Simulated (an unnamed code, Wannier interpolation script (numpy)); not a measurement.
# 1T ReFCl monolayer: anomalous Hall and Nernst conductivities from Wannier functions

How large a transverse current does the Berry curvature of 1T ReFCl monolayer drive, and how does it follow the filling?

Method: PBE, plane waves, spinors with spin–orbit coupling; Wannier interpolation on the unnamed code's states.

### Step 1. The starting structure

The cell holds 3 atoms: 1 Re, 1 F and 1 Cl. Cell: a = 3.162 Å, b = 3.162 Å, c = 15.580 Å, α = 90.0°, β = 90.0°, γ = 120.0°. own sheet built from covalent radii, 13 A of vacuum; start for a relaxation. Vacuum lies along c.

 

### Step 2. Coarse relaxation

The built sheet is only a guess, so atoms and in-plane cell are relaxed first, cheaply: no spin–orbit coupling and a coarse mesh. The height of the cell is held.

Input file input.yaml:

```yaml
crystal:
  lattice:
    - [3.16246, 0.0, 0.0]
    - [-1.58123, 2.738771, 0.0]
    - [0.0, 0.0, 15.58]
  atoms:
    - { symbol: Re, position: [0.0, 0.0, 0.51649815], spin: 2.0 }
    - { symbol: F, position: [0.33333333, 0.66666667, 0.57466807] }
    - { symbol: Cl, position: [0.66666667, 0.33333333, 0.40883379] }
magnetization:
  spin_polarized: true
kpoints:
  mp_grid: { grid: [6, 6, 1] }
scf:
  occupations: { method: fermi_dirac, width: 0.05 }
  max_iter: 100
hamiltonian:
  xc: pbe
relax:
  adjacent_minimum: "off"
  f_tol: 0.05
  max_steps: 40
  cell: { fix: [c, alpha, beta] }
```

The run is started by

```bash
$ dft run input.yaml --threads 4 --pin off --max-ram 10240MiB --backend cpu --events-out ev --progress --plain --runs-dir out
```

Numbers of over 12 decimals in the logs are rounded to 6 here.

Output:

```text
Engine: dft, aarch64-unknown-linux-gnu
Pseudopotentials: kind: paw
Pseudopotential: Re, paw, valence charge 15, recommended cutoff 420 eV (normal), Re.paw
Pseudopotential: F, paw, valence charge 7, recommended cutoff 420 eV (normal), F.paw
Pseudopotential: Cl, paw, valence charge 7, recommended cutoff 420 eV (normal), Cl.paw
Functional definition: PBE
[...]
cell:  # Å, volume = 116.9644 Å³
    - [2.944272, -8.074602412540704e-18, 0]
    - [-1.472136, 2.549814, 0]
    - [0, 0, 15.58]
  atoms:
    - { symbol: Re, position: [-5.808458458473866e-18, 0, 0.505879] }
    - { symbol: F, position: [0.333333, 0.666667, 0.603065] }
    - { symbol: Cl, position: [0.666667, 0.333333, 0.391056] }
[key lines of the parts left out:]
SCF converged after 7 iterations
Magnetization: 0.7745 μB (14.8872 up, 14.1128 down)
Free energy (F): -12753.429866 eV
Fermi energy:    2.281133 eV
P = ⅓ Tr σ = -0.0030 GPa (-0.030 kbar)
```

Run time: 14 s. Hardware: 4 threads of Arm Neoverse V2, shared host; peak memory 0.57 GiB.

Step by step:

```csv
step,energy less that of the first step (eV),largest force component (eV/Å),pressure (GPa),volume (Å³)
1,0.0000,4.3496,4.53,134.94
2,-0.8423,1.6200,-0.05,132.86
3,-1.0917,0.3465,0.70,120.01
4,-1.1008,0.1750,0.13,119.67
5,-1.1072,0.0697,-0.20,118.10
6,-1.1082,0.0387,-0.09,117.44
7,-1.1084,0.0036,0.03,117.40
8*,-1.1031,0.0036,-0.06,117.40
9,-1.1035,0.0036,0.00,116.96
10*,-1.1031,0.0036,0.00,116.96
```

Relaxation steps marked * repeat the geometry before them on a plane-wave basis chosen anew for their cell, so energy and pressure can jump there.

Forces are held to the 6 operations that the run works with; a distortion that breaks them can't arise in this run.

```csv
cell as run,before,after,change
a (Å),3.162,2.944,-6.9 %
b (Å),3.162,2.944,-6.9 %
```

The atoms that moved most (Å, along periodic axes as changes of fractional coordinates times the final cell, across vacuum about the mean position):

```csv
atom,dx,dy,dz,length
F2,0.000,0.000,0.442,0.442
Cl3,0.000,0.000,-0.277,0.277
Re1,0.000,0.000,-0.165,0.165
```

Final coordinates:

```xyz
3
Lattice="2.9443 0.0000 0.0000 -1.4721 2.5498 0.0000 0.0000 0.0000 15.5800" Properties=species:S:1:pos:R:3
Re    0.0000    0.0000    7.8816
F     0.0000    1.6999    9.3958
Cl    1.4721    0.8499    6.0927
```

### Step 3. Relaxation

A finer mesh and a tighter force limit carry the relaxation on; a new start also renews the basis for the changed cell.

input.yaml, the sections that differ from step 2:

```yaml
crystal:
  lattice:
    - [2.9442715156, 0.0, 0.0]
    - [-1.4721357578, 2.5498139281, 0.0]
    - [0.0, 0.0, 15.58]
  atoms:
    - { symbol: Re, position: [0.0, 0.0, 0.5058785473], spin: 2.0 }
    - { symbol: F, position: [0.3333333333, 0.6666666667, 0.6030650682] }
    - { symbol: Cl, position: [0.6666666667, 0.3333333333, 0.3910563946] }
kpoints:
  mp_grid: { grid: [9, 9, 1] }
relax:
  adjacent_minimum: "off"
  f_tol: 0.01
  max_steps: 60
  cell: { fix: [c, alpha, beta] }
# magnetization, scf, hamiltonian: as in step 2
```

Output:

```text
[...]
Crystal: 3 atoms, lattice volume = 116.964 Å³
Basis set: ecut = 420 eV, 2237 PW (Γ), exchange–correlation on 40×40×216 points (8 copies of the dense FFT grid, shifted against one another)
Bands: 20, of which v1, the nominal top of the filled ones, is band 15 counted from 1 (14 counted from 0)
Symmetry: 6 space group operations
[...]
P = ⅓ Tr σ = 0.0259 GPa (0.259 kbar)
--- Relaxed structure (2 steps of the walk, 2 accepted, 1 SCFs on fresh bases) ---
[...]
cell:  # Å, volume = 116.5904 Å³
    - [2.939560, 0.0, 0]
    - [-1.469780, 2.545734, 0]
    - [0, 0, 15.58]
  atoms:
    - { symbol: Re, position: [0, 0, 0.505815] }
    - { symbol: F, position: [0.333333, 0.666667, 0.603383] }
    - { symbol: Cl, position: [0.666667, 0.333333, 0.390802] }
[key lines of the parts left out:]
SCF converged after 6 iterations
Magnetization: 0.8240 μB (14.9120 up, 14.0880 down)
Free energy (F): -12753.443726 eV
Fermi energy:    2.266495 eV
```

Run time: 5.1 s. Hardware: 4 threads; peak memory 0.57 GiB.

Relaxation path:

```csv
step,energy less that of the first step (eV),largest force component (eV/Å),pressure (GPa),volume (Å³)
1,0.0000,0.0331,-0.02,116.96
2,-0.0005,0.0086,0.03,116.59
3*,-0.0003,0.0085,0.03,116.59
```

Relaxation steps marked * repeat the geometry before them on a plane-wave basis chosen anew for their cell, so energy and pressure can jump there.

Forces are held to the 6 operations that the run works with; a distortion that breaks them can't arise in this run.

```csv
cell as run,before,after,change
a (Å),2.944,2.940,-0.2 %
b (Å),2.944,2.940,-0.2 %
```

The relaxed structure:

```xyz
3
Lattice="2.9396 0.0000 0.0000 -1.4698 2.5457 0.0000 0.0000 0.0000 15.5800" Properties=species:S:1:pos:R:3
Re    0.0000    0.0000    7.8806
F     0.0000    1.6972    9.4007
Cl    1.4698    0.8486    6.0887
```

The relaxations use PAW potentials, the runs below norm-conserving ones.

### Step 4. SCF on spinors

Without spin–orbit coupling the anomalous Hall conductivity of a collinear magnet vanishes, so the run uses two-component states. It also sets the energy scale for the windows of the Wannier step. With the coupling on, the direction of the moments lowers the symmetry and decides which components may be finite. A path through the zone is solved too, as a test for the model.

Starting order: parallel moments, majority spin along (0.00, 0.00, 1.00).

Input file input.yaml:

```yaml
crystal:
  lattice:
    - [2.9395603362, 0.0, 0.0]
    - [-1.4697801681, 2.5457339271, 0.0]
    - [0.0, 0.0, 15.58]
  atoms:
    - { symbol: Re, position: [0.0, 0.0, 0.5058151333], spin: 2.0, spin_axis: [0.0, 0.0, 1.0] }
    - { symbol: F, position: [0.3333333333, 0.6666666667, 0.6033826759] }
    - { symbol: Cl, position: [0.6666666667, 0.3333333333, 0.3908022009] }
kpoints:
  mp_grid: { grid: [8, 8, 1] }
  band_path:
    path:
      - [0.0, 0.0, 0.0]
      - [0.5, 0.0, 0.0]
      - [0.3333333333, 0.3333333333, 0.0]
      - [0.0, 0.0, 0.0]
    npoints: 15
scf:
  occupations: { method: fermi_dirac, width: 0.05 }
  n_extra_bands: 9
  max_iter: 120
hamiltonian:
  xc: pbe
  pseudopotentials: { kind: nc_fr }
magnetization:
  noncollinear: true
  spin_orbit: true
basis:
  ecutwfc: 910.0
output:
  write_bands: true
  eigenvalues: true
checkpoint:
  write: ck
```

Output:

```text
Warning: basis.ecutwfc = 910 eV is below the records' recommended 1142.878222 eV, and the density's cutoff is lower with it unless basis.ecutrho_ratio is high enough to keep the records' density cutoff: compare with a run at a higher cutoff
[...]
Crystal: 3 atoms, lattice volume = 116.590 Å³
Basis set: ecut = 910 eV, 7283 PW (Γ)
Bands: 38, of which v1, the nominal top of the filled ones, is band 29 counted from 1 (28 counted from 0)
Symmetry: 3 space group operations + 3 with time reversal
[...]
k-points: 15 of 64 (time reversal used)
Projection manifold: j_resolved (fully-relativistic pseudo-atomic orbitals)
[...]
Starting moments: Σ|m| = 2 μB on 1 of 3 sites
[...]
SCF iter   1: F=—  HF=-3481.692492 eV  |F-HF|=—  |Δ(HF+E_count)|=         —  Δρ=5.62e-2  dr2=3.14e0  dr2_m=8.46e-1  ethr=3.10e-3  |M|=8.89e-1 ∫|m|=9.19e-1 μB  |m|>n=1.5e-1 m-floor=1.5e-1 τ_xc=0.0e0 mc-row=1.5e-1  β_m=0.30  ⟨swp⟩=16.3  Hψ=4508  notcnv=0  defer=2
[...]
SCF iter   8: F=—  HF=-3481.308650 eV  |F-HF|=—  |Δ(HF+E_count)|=   5.02e-3  Δρ=8.20e-3  dr2=8.22e-5  dr2_m=1.80e-2  ethr=8.31e-7  |M|=5.75e-1 ∫|m|=5.97e-1 μB  |m|>n=4.3e-2 m-floor=7.6e-2 τ_xc=5.1e-3 mc-row=7.6e-2 uncertified=20441  β_m=0.30  ⟨swp⟩=2.8  Hψ=1135  notcnv=0  defer=12
[...]
spin-set hold released at iteration 8 (site moments contracting): the magnetisation degrees of freedom join the quasi-Newton model from the next iteration; the mixer history was flushed
SCF iter   9: F=—  HF=-3481.312089 eV  |F-HF|=—  |Δ(HF+E_count)|=   3.44e-3  Δρ=6.48e-3  dr2=1.14e-4  dr2_m=1.12e-2  ethr=2.84e-7  |M|=5.52e-1 ∫|m|=5.73e-1 μB  |m|>n=5.8e-2 m-floor=5.9e-2 τ_xc=4.6e-3 mc-row=5.9e-2 uncertified=20488  β_m=0.62  ⟨swp⟩=3.5  Hψ=1242  notcnv=0  defer=12
[...]
SCF iter  24: F=-3481.320234 eV  HF=-3481.320234 eV  |F-HF|=3.18e-11  |Δ(HF+E_count)|=  7.34e-10  Δρ=3.22e-7  dr2=9.38e-11  dr2_m=4.64e-11  ethr=1.90e-12  |M|=3.34e-1 ∫|m|=3.46e-1 μB  |m|>n=6.3e-3 m-floor=6.3e-3 τ_xc=1.1e-3 mc-row=6.3e-3 uncertified=32  ⟨swp⟩=3.7  Hψ=1594  notcnv=0
SCF 1 converged in 24 iterations: F = -3481.320234 eV  dr2 = 9.38e-11
NSCF: frozen V_eff on 46 k-points
SCF converged after 24 iterations
Magnetization: |M| = 0.3341 μB,  M = (+0.0000, -0.0000, +0.3341) μB
Absolute magnetization: 0.3456 μB (∫|m|)
  site 0: m = (+0.0000, +0.0000, +0.2045) μB, |m| = 0.2045 μB  (R = 0.94 Å)
  site 1: m = (+0.0000, +0.0000, +0.0226) μB, |m| = 0.0226 μB  (R = 0.94 Å)
  site 2: m = (+0.0000, -0.0000, +0.0185) μB, |m| = 0.0185 μB  (R = 1.02 Å)
Free energy (F): -3481.320234 eV
[...]
Internal energy: -3481.293137 eV  (E = F + TS)
E sigma→0 (E₀):  -3481.306685 eV
Entropy (-TS):   -0.027097 eV (-9.032 meV/atom)
Fermi energy:    2.357148 eV
[...]
--- Band table (eV; the first three rows and the last of 15) ---
  k-point 0: bands = [... 25 lower, -1.4728, 0.3947, 0.5168, 0.7764, 0.9213, 2.5080, 2.6773, 2.8218, ... 5 higher]
  k-point 1: bands = [... 25 lower, -1.2250, 0.1973, 0.3198, 0.9419, 1.0990, 2.3301, 2.5840, 2.8075, ... 5 higher]
  k-point 2: bands = [... 25 lower, -1.2361, 0.4267, 0.5364, 1.7616, 1.9147, 2.3471, 2.5537, 2.9924, ... 5 higher]
  k-point 14: bands = [... 25 lower, -0.1400, 1.1438, 1.2994, 2.1977, 2.4043, 2.7833, 3.0398, 3.7914, ... 5 higher]
```

Run time: 55 s. Hardware: 4 threads; peak memory 1.5 GiB.

Read from the output:

```yaml
fermi_energy: 2.357 eV
magnetization: 0.3341 μB
```

Spin moment about the atom, smooth weight 0.5 Å wide by atom:

```csv
atom,x (μB),y (μB),z (μB),size
Re1,0.000,0.000,0.212,0.212
F2,0.000,0.000,0.045,0.045
Cl3,0.000,0.000,0.031,0.031
```

The largest moment ends at 0.21 μB, far under the largest typed one.

The cutoff lies under the one recommended for these potentials, to save time; total energies need not be converged at it.

### Step 5. Topological invariants

The run restarts from the converged density, follows the filled states over planes of the zone, and reads parities where the symmetry of the state allows it.

input.yaml, the sections that differ from step 4:

```yaml
kpoints:
  mp_grid: { grid: [8, 8, 1] }
checkpoint:
  read: ck
output:
  topological_invariants: true
# crystal, scf, hamiltonian, magnetization, basis: as in step 4
```

Output:

```text
[...]
Crystal: 3 atoms, lattice volume = 116.590 Å³
Basis set: ecut = 910 eV, 7283 PW (Γ)
Bands: 38, of which v1, the nominal top of the filled ones, is band 29 counted from 1 (28 counted from 0)
Symmetry: 3 space group operations + 3 with time reversal
[...]
k-points: 15 of 64 (time reversal used)
[...]
smallest direct gap kept (no minimum is searched for): 0.0043 eV, known to 9.6e-4 eV, at k = (0.3147, 0.8425, 0.0000) in reciprocal vectors
  plane       C
  k3 = 0      –   in a cell that reaches it, or an image of one, bands 29 and 30 are not found separated: smallest gap kept 0.0043 eV, known to 9.6e-4 eV, at k = (0.3147, 0.8425, 0.0000) in reciprocal vectors
[key lines of the parts left out:]
Converged-ψ floor refinement (derivative, response, wavefunction or occupation consumer): ⟨swp⟩=8.8  Hψ=2721  notcnv=0
SCF converged after 3 iterations
Magnetization: |M| = 0.3341 μB,  M = (+0.0000, +0.0000, +0.3341) μB
Free energy (F): -3481.320234 eV
Fermi energy:    2.357140 eV
```

Elapsed: 57 s, on 4 threads; peak memory 5.7 GiB; 3.6 min of CPU time.

Planes of the zone:

```csv
normal,place,result
b3,centre,bands touch or are unresolved
```

The lowest 29 bands and the next ones touch, or come too close for this mesh to tell, so no index of the whole zone is read.

### Step 6. Wannier functions

Hall sums need up to millions of k-points, far too many to solve directly. Wannier functions carry the Hamiltonian from a coarse mesh to any point. States in the frozen window are kept exactly on the mesh, and the wide outer window gives the s and p orbitals states to project on.

Trial orbitals: Re 6s, Re 5d, F 2s, F 2p, Cl 3s and Cl 3p (28 spinor functions). The windows are counted from the Fermi energy of the run before: outer to 10.0 eV above it, frozen to 0.6 eV.

input.yaml, the sections that differ from step 5:

```yaml
checkpoint:
  read: ck
  post_process_only: true
output:
  wannier:
    kmesh: [5, 5, 1]
    projections:
      - { species: Re, l: s, shell: 6 }
      - { species: Re, l: d, shell: 5 }
      - { species: F, l: s, shell: 2 }
      - { species: F, l: p, shell: 2 }
      - { species: Cl, l: s, shell: 3 }
      - { species: Cl, l: p, shell: 3 }
    seedname: w
    disentanglement:
      window: [-23.26, 12.36]
      frozen_window: [-23.26, 3.0]
      conv_tol: 1.0e-07
      mix: 0.5
    minimise: true
    conv_tol: 1.0e-05
    max_iter: 1500
    write_tb: true
    ahc: { kmesh: [20, 20, 1], sigma_tolerance_s_per_cm: 50.0 }
# crystal, kpoints, scf, hamiltonian, magnetization, basis: as in step 5
```

Output:

```text
[...]
Crystal: 3 atoms, lattice volume = 116.590 Å³
Basis set: ecut = 910 eV, 7283 PW (Γ)
Bands: 38, of which v1, the nominal top of the filled ones, is band 29 counted from 1 (28 counted from 0)
Symmetry: 3 space group operations + 3 with time reversal
[...]
k-points: 15 of 64 (time reversal used)
Projection manifold: j_resolved (fully-relativistic pseudo-atomic orbitals)
[...]
SCF 1: post-processed at a frozen density
[...]
WARN: eigensolver did not converge (k=0): 2 band(s) unlocked after 20 sweeps at ethr=2.15e-12 eV (storage-precision floor; scheduled 1.00e-12 eV) (lowest unlocked band 36, counted from 0; max residual 2.12e-3 eV among the unlocked bands, 2.12e-3 eV over every band; other slots of this pass that fall short are told together in one closing line; warning suppressed until the next SCF loop or pass starts)
WARN: eigensolver did not converge in 9 slots of this pass, the one above among them; of largest residual over every band (k=1): 2 band(s) unlocked (lowest unlocked band 36, counted from 0; max residual 6.16e-3 eV among the unlocked bands, 6.16e-3 eV over every band); of lowest unlocked band (k=0): band 36
the Wannier pass solved 9 of the 25 points of its mesh, and has the states at the others by symmetry: states obtained by the crystal's operations at points that were solved too leave a residual of 3.14e-13 eV (read by the count's bands and the next), within 1.11e-5 eV
[...]
post-processed at a frozen density (a non-self-consistent diagonalisation pass)
Frozen density: held to its close (this run's Kohn–Sham map moves it by 1.007 times the closing residual that it is held to, a close tighter than 2.5e-8 e/Å³ being held as that figure; up to 4 times is held)
Magnetization: |M| = 0.3341 μB,  M = (+0.0000, -0.0000, +0.3341) μB
Absolute magnetization: 0.3456 μB (∫|m|)
  site 0: m = (+0.0000, +0.0000, +0.2045) μB, |m| = 0.2045 μB  (R = 0.94 Å)
  site 1: m = (+0.0000, +0.0000, +0.0226) μB, |m| = 0.0226 μB  (R = 0.94 Å)
  site 2: m = (+0.0000, -0.0000, +0.0185) μB, |m| = 0.0185 μB  (R = 1.02 Å)
Free energy (F): -3481.320234 eV
[...]
Internal energy: -3481.293137 eV  (E = F + TS)
E sigma→0 (E₀):  -3481.306685 eV
Entropy (-TS):   -0.027097 eV (-9.032 meV/atom)
Fermi energy:    2.357148 eV
[...]
--- Band table (eV; the first three rows and the last of 15) ---
  k-point 0: bands = [... 25 lower, -1.4728, 0.3947, 0.5168, 0.7764, 0.9213, 2.5080, 2.6773, 2.8218, ... 5 higher]
  k-point 1: bands = [... 25 lower, -1.2250, 0.1973, 0.3198, 0.9419, 1.0990, 2.3301, 2.5840, 2.8075, ... 5 higher]
  k-point 2: bands = [... 25 lower, -1.2361, 0.4267, 0.5364, 1.7616, 1.9147, 2.3471, 2.5537, 2.9924, ... 5 higher]
  k-point 14: bands = [... 25 lower, -0.1400, 1.1438, 1.2994, 2.1977, 2.4043, 2.7833, 3.0398, 3.7914, ... 5 higher]
Wannier search: line search 1 of at most 1500: gauge-dependent spread (as the search counts it) 25.4428036 Å², largest recent change 1.0e1 Å² and fall left 4.9e0 Å² against conv_tol 1.0e-5 Å², 0 stops escaped
WARN: <dir> 238 periodic images of 234 elements of H(R) lie 4.88e-4 to 1.95e-3 Å beyond their element's nearest image, near the 9.77e-4 Å window within which an element is shared among its images; whether they share it moves the interpolated H(k) by 1.0e-1 eV (Frobenius norm, root mean square over the Brillouin zone); at the model's own mesh points H(k) does not change
```

Wall time 43 s (4 threads); peak memory 1.2 GiB; 2.8 min of CPU time.

This step gave:

| Quantity | Value |
| --- | --- |
| gauge-invariant spread | 23.21 Å² |
| total spread | 28.90 Å² |
| line searches of the spread | 91 |
| subspace iterations | 116 |
| mean miss of frozen states between mesh points | 0.003247 eV |

w.ahc.toml

```text
mesh = [20, 20, 1]
sigma_tolerance_s_per_cm = 50.0
# the errors of sigma are of its sum over the zone: they say nothing of the Wannier model that is summed
dis_n_iter = 116
dis_converged = true
minimise_n_iter = 91
minimise_converged = true
minimise_end = "settled"
b_vectors_match_mmn = true
fermi_source = "both-meshes"

[[fermi]]
fermi_ev = 2.3525
sigma_source = "wannier-interpolation"
sigma_s_per_cm = [-0.4445, -1.2450, 254.1877]

[fermi.scan]
fermi_ev = 2.3525
bz_sum = "stratified"
sigma_s_per_cm = [-0.4445, -1.2450, 254.1877]
sigma_error_s_per_cm = [0.3093, 0.3031, 6.2715]
stratified_sigma_s_per_cm = [-0.4445, -1.2450, 254.1877]
stratified_standard_error_s_per_cm = [0.3093, 0.3031, 6.2715]
near_crossing_error_s_per_cm = 7.8537
filled_states_min_max = [19, 23]
cells_refined = 0

[fermi.scan.terms_ang2]
omega_bar = [-0.0024, 0.0038, 0.0306]
d_a = [0.0045, 0.0020, 0.0031]
d_d = [0.0000, 0.0000, -1.2512]
```

The run warns that some states missed the solver's threshold; the test on the path below shows whether that reached the model.

[end of part 1 of 2]

[Logs and program files are shortened in this print: banners, set-up blocks, solver, clock and traceback lines can be left out without a mark of their own.]

[Logs are printed without paths, hosts, clocks, repeated set-up lines and the standing remarks that a program may print on its own settings, such as how far it seeks lower states.]

[Hosts, paths, dates, database ids (printed as entryN), source tags and the programs' standing remarks are cut or masked in the printed files.]

[Where a cell is said to come from a database of computed structures, the database is the Materials Project.]

[Lattice constants of own cells that a recipe calls measured were typed without a cited source.]
